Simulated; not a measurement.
Computed results, one entry a study.

### The stack of 1T-TaS2 under blue phosphorene, shifted by a third of the diagonal between two gates

The cell holds 5 atoms: 2 S, 1 Ta and 2 P. Cell: a = 3.303 Å, b = 3.303 Å, c = 44.965 Å, α = 90.0°, β = 90.0°, γ = 120.0°. Regions: layer 1: 1T-TaS2, 3 atoms (2 S and 1 Ta); layer 2: blue phosphorene, 2 atoms (2 P). Vacuum lies along c.

```xyz
5
Lattice="3.3031 0.0000 0.0000 -1.6515 2.8605 0.0000 0.0000 0.0000 44.9648" Properties=species:S:1:pos:R:3
S     1.6515    0.9535   18.9000
Ta    0.0000    0.0000   20.4668
S     0.0000    1.9070   22.0221
P     0.0000    0.0000   24.8367
P     1.6515    0.9535   26.0648
```

```
method                                   : plane-wave DFT, PBE-D3(BJ), built-in PAW (and 2 further levels or steps)
program                                  : unnamed code
settings of one run                      : cutoff 420 eV, 48×48×1 k-mesh, Fermi-Dirac occupations, smearing width 0.02585 eV, 2 layers, gates two, opposite, displacement field 0, PAW set soft 2, distance from the layer to a gate 5 Å
cost                                     : 8 runs, 4.1 min in all on 8 threads of Intel Xeon 6975P-C (Granite Rapids), shared host (the runs of this entry)
notes                                    : The program’s warnings: xc potential rough in thin density. The first relaxation ran with spin and lost its moment, and the later runs have none; other magnetic states were not tried. Spin-orbit coupling is left out, which matters for the bands of elements this heavy.
gap with uncharged gates                 : none
electrostatic distance between the gates : 8.13 Å
geometric distance between the gates     : 17.2 Å
gap at 4.34 V/nm                         : none
```

The stack has no gap, with or without a field of 4.3 V/nm. The layers screen the field: the voltage is that of a vacuum gap 9.0 Å narrower than the real distance.

**The 1T-CrSSe monolayer under a gate**

The cell holds 3 atoms: 1 Se, 1 Cr and 1 S. Cell: a = 3.336 Å, b = 3.336 Å, c = 35.976 Å, α = 90.0°, β = 90.0°, γ = 120.0°. Vacuum lies along c.

```
method                                      : plane-wave DFT, PBE-D3(BJ), built-in PAW (and 1 further level or step)
program                                     : unnamed code
settings of one run                         : cutoff 420 eV, 54×54×1 k-mesh, Fermi-Dirac occupations, smearing width 0.02585 eV, collinear spin, 1 layers, stack 1T-CrSSe monolayer, gates one, above, added electrons 0, PAW set soft 2, distance from the layer to a gate 5 Å, starting moments -0.17 2.17 -0.1 μB
cost                                        : 13 runs, 19 min in all on 8 threads of Intel Xeon 6975P-C (Granite Rapids), shared host (the runs of this entry)
notes                                       : The run is spin-polarised, with a total moment of 2.15 μB a cell (absolute 2.88). The program’s warnings: xc potential rough in thin density. Spin-orbit coupling is left out.
gap with uncharged gates                    : none
gate voltage at 11×10¹³ holes per cm²       : -8.12 V
gate voltage at 6×10¹³ electrons per cm²    : +4.31 V
total capacitance near 9×10¹³ holes per cm² : 2.15 µF/cm²
```

Putting 11×10¹³ holes per cm² on the layer takes -8.12 V on the gate; how far the Fermi level moves against the bands is taken for single layers without spin and with an even electron count alone. Plates 5 Å apart would give 1.77 µF/cm² in vacuum; the computed total runs from 2.2 to 2.24 µF/cm². A value over that of the plates means that the screening charge has its centre outside the outer atoms; a low density of states works the other way.

[Logs are printed without paths, hosts, clocks, repeated set-up lines and the standing remarks that a program may print on its own settings, such as how far it seeks lower states.]

[Hosts, paths, dates, database ids (printed as entryN), source tags and the programs' standing remarks are cut or masked in the printed files.]

[Maps of the electrostatic potential energy from the program leave out the sawtooth potential of an applied field or a dipole correction, so their vacuum need not be flat; planar profiles and work functions include it.]
